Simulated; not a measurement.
# 3-layer alpha-Ga2Se3 ferroelectric layer (AB) in a perpendicular field, part 3 of 3

Aim: how the 3-layer alpha-Ga2Se3 ferroelectric layer (AB) screens a field along its normal, and what the field does to its bands. A positive field points along +c.

Plane-wave DFT, PBE-D3(BJ), built-in PAW (set soft_1); PAW set soft_1.

So far. Step 5 (Atoms held, field -0.1 V/Å): The dipole is -0.337 e·Å, -0.186 e·Å from its value without field. Step 6 (Single point, field 0.2 V/Å): The dipole is 0.220 e·Å, 0.372 e·Å from its value without field.

### Step 7. Atoms held, field 0.3 V/Å

File input.yaml:

```yaml
crystal:
  lattice:
    - [3.7907772239, 0.0, 0.0]
    - [-1.8953886119, 3.2829093759, 0.0]
    - [0.0, 0.0, 43.1365890692]
  atoms:
    - { symbol: Se, position: [0.0, 0.0, 0.208639584] }
    - { symbol: Ga, position: [0.3333333333, 0.6666666667, 0.2353151462] }
    - { symbol: Se, position: [0.3333333333, 0.6666666667, 0.2896919642] }
    - { symbol: Ga, position: [0.6666666667, 0.3333333333, 0.3262933692] }
    - { symbol: Se, position: [0.0, 0.0, 0.3555037533] }
    - { symbol: Se, position: [0.6666666667, 0.3333333333, 0.4276430917] }
    - { symbol: Ga, position: [0.0, 0.0, 0.4540832151] }
    - { symbol: Se, position: [0.0, 0.0, 0.508588408] }
    - { symbol: Ga, position: [0.3333333333, 0.6666666667, 0.5449964371] }
    - { symbol: Se, position: [0.6666666667, 0.3333333333, 0.5742684864] }
    - { symbol: Se, position: [0.0, 0.0, 0.644337079] }
    - { symbol: Ga, position: [0.3333333333, 0.6666666667, 0.670776526] }
    - { symbol: Se, position: [0.3333333333, 0.6666666667, 0.7252982692] }
    - { symbol: Ga, position: [0.6666666667, 0.3333333333, 0.7620940028] }
    - { symbol: Se, position: [0.0, 0.0, 0.791360416] }
kpoints:
  mp_grid: { grid: [12, 12, 1] }
  band_path:
    path: [[0, 0, 0], [0.5, 0, 0], [0.33333333, 0.33333333, 0], [0, 0, 0]]
    npoints: 16
hamiltonian:
  xc: pbe
  dispersion: d3bj
  pseudopotentials: { kind: paw, paw: { folder: soft_1 } }
scf:
  occupations: { method: fermi_dirac, width: 0.02585 }
  convergence: { dr2_threshold: 1.0e-10 }
efield:
  axis: 3
  dipole_correction: true
  ramp_position: 0.97
  ramp_width: 0.06
  amplitude: 0.3
output:
  write_potential: true
  write_density: true
  volumetric_format: npy
```

Started as:

```bash
$ dft run input.yaml --threads 4 --pin off --max-ram 12288MiB --backend cpu --events-out ev --progress --plain --runs-dir out
```

Numbers of over 12 decimals in the logs are rounded to 6 here.

The log of the run:

```text
[...]
Crystal: 15 atoms, lattice volume = 536.825 Å³
Basis set: ecut = 420 eV, 10537 PW (Γ)
Bands: 134, of which v1, the nominal top of the filled ones, is band 111 counted from 1 (110 counted from 0)
Symmetry: 6 space group operations
[...]
k-points: 19 of 144 (time reversal used)
[...]
k-point 0: bands = [... 107 lower, 3.1568, 3.1568, 3.2859, 3.2859, 3.3534, 4.0135, 4.5472, 4.8411, ... 19 higher]
  k-point 1: bands = [... 107 lower, 2.8411, 2.8685, 3.0730, 3.4451, 3.8157, 4.5042, 4.9770, 5.1676, ... 19 higher]
  k-point 2: bands = [... 107 lower, 2.5359, 2.6092, 2.9104, 3.4899, 4.3238, 4.9928, 5.1016, 5.5264, ... 19 higher]
  k-point 18: bands = [... 107 lower, 1.4759, 1.7657, 2.3116, 2.9735, 4.3323, 4.7393, 4.9216, 5.5127, ... 19 higher]
[key lines of the parts left out:]
SCF converged after 24 iterations
Free energy (F): -71931.968421 eV
Fermi energy:    3.491671 eV
Dipole field:    D = 0.136844 V/Å  (p = 0.405974 e·Å, saw-weighted, corrected)
```

It took 2.4 min on 4 threads of AMD EPYC 7R13 (Zen 3), shared host; peak memory 2.9 GiB.

The dipole is 0.406 e·Å, 0.558 e·Å from its value without field.

### Step 8. Response, atoms held

This step: plane-wave DFT, PBE-D3(BJ), built-in PAW (set soft_1); response to a field along the normal, atoms held; PAW set soft_1.

The dipoles give the slope, and the difference of two potentials shows where the field is screened.

Numbers from this step:

```
equivalent conductor thickness p/(ε₀AE) : 26.99 Å
distance between the outer atoms        : 25.14 Å
```

Dipole of the cell against applied field:

```
applied field (V/Å)  dipole of the cell (e·Å)
             -0.100                    -0.337
              0.000                    -0.152
              0.100                    0.0341
              0.200                     0.220
              0.300                     0.406
```

Local field over the applied field, running mean. From the potentials at -0.1 and 0.1 V/Å; running mean over 2.8 Å. Table of local field over applied field by z:

```
z (Å)  local field over applied field
    5                           0.994
    6                           0.954
    7                           0.775
    8                           0.463
    9                           0.174
   10                          0.0751
   11                          0.0643
   12                          0.0472
   13                          0.0236
   14                          0.0178
   15                          0.0165
   16                          0.0157
   17                          0.0170
   18                          0.0128
   19                         0.00514
   20                         0.00349
   21                         0.00343
   22                         0.00217
   23                         0.00140
   24                         0.00247
   25                         0.00478
   26                         0.00708
   27                         0.00591
   28                         0.00185
   29                        -0.00870
   30                         -0.0191
   31                         0.00338
   32                          0.0268
   33                          0.0456
   34                           0.146
   35                           0.433
   36                           0.752
   37                           0.946
   38                           0.993
```

Electrons, planar mean, per unit field. The induced electron density by z:

```
z (Å)  induced electron density (e/Å³ per V/Å)
    5                                   2.2e-5
    6                                   1.8e-4
    7                                  0.00121
    8                                  0.00342
    9                                   9.0e-4
   10                                  -9.4e-4
   11                                   6.0e-4
   12                                   2.9e-4
   13                                  -5.3e-4
   14                                   1.6e-4
   15                                  -8.5e-5
   16                                  -1.5e-4
   17                                   3.2e-5
   18                                   8.9e-5
   19                                   2.6e-5
   20                                  -2.3e-5
   21                                   2.3e-5
   22                                   1.5e-5
   23                                  -1.3e-5
   24                                   1.2e-5
   25                                  -2.4e-5
   26                                  -4.1e-5
   27                                   7.8e-5
   28                                  -1.4e-5
   29                                   2.2e-5
   30                                   1.8e-4
   31                                  -3.1e-4
   32                                  -6.2e-4
   33                                   9.4e-4
   34                                 -0.00136
   35                                 -0.00304
   36                                 -0.00143
   37                                  -2.2e-4
   38                                  -2.4e-5
```

By hand: between -0.1 and 0.1 V/Å the dipole changes by 0.3713 e·Å, a slope of 1.857 e·Å²/V. A perfect conductor of thickness t has p = ε₀AEt, so t = 180.95 × 1.857 / 12.445 = 26.99 Å (e/ε₀ = 180.95 V·Å, A in Å²).

The induced dipole is that of a conductor 26.99 Å thick.

### Step 9. Results

```
gap without field                          : none
work function, upper face                  : 5.99 eV
step between the vacuum levels             : 2.20 eV
equivalent conductor thickness, atoms held : 27.0 Å
```

What this shows: The induced dipole equals that of a perfect conductor 26.99 Å thick, while the outer atoms lie 25.14 Å apart. The two faces differ: the vacuum level above lies 2.20 eV higher than the one below. There is no gap over 0.03 eV, with or without the field. Spin-orbit coupling is left out.

[Logs are printed without paths, hosts, clocks, repeated set-up lines and the standing remarks that a program may print on its own settings, such as how far it seeks lower states.]

[Hosts, paths, dates, database ids (printed as entryN), source tags and the programs' standing remarks are cut or masked in the printed files.]

[Maps of the electrostatic potential energy from the program leave out the sawtooth potential of an applied field or a dipole correction, so their vacuum need not be flat; planar profiles and work functions include it.]
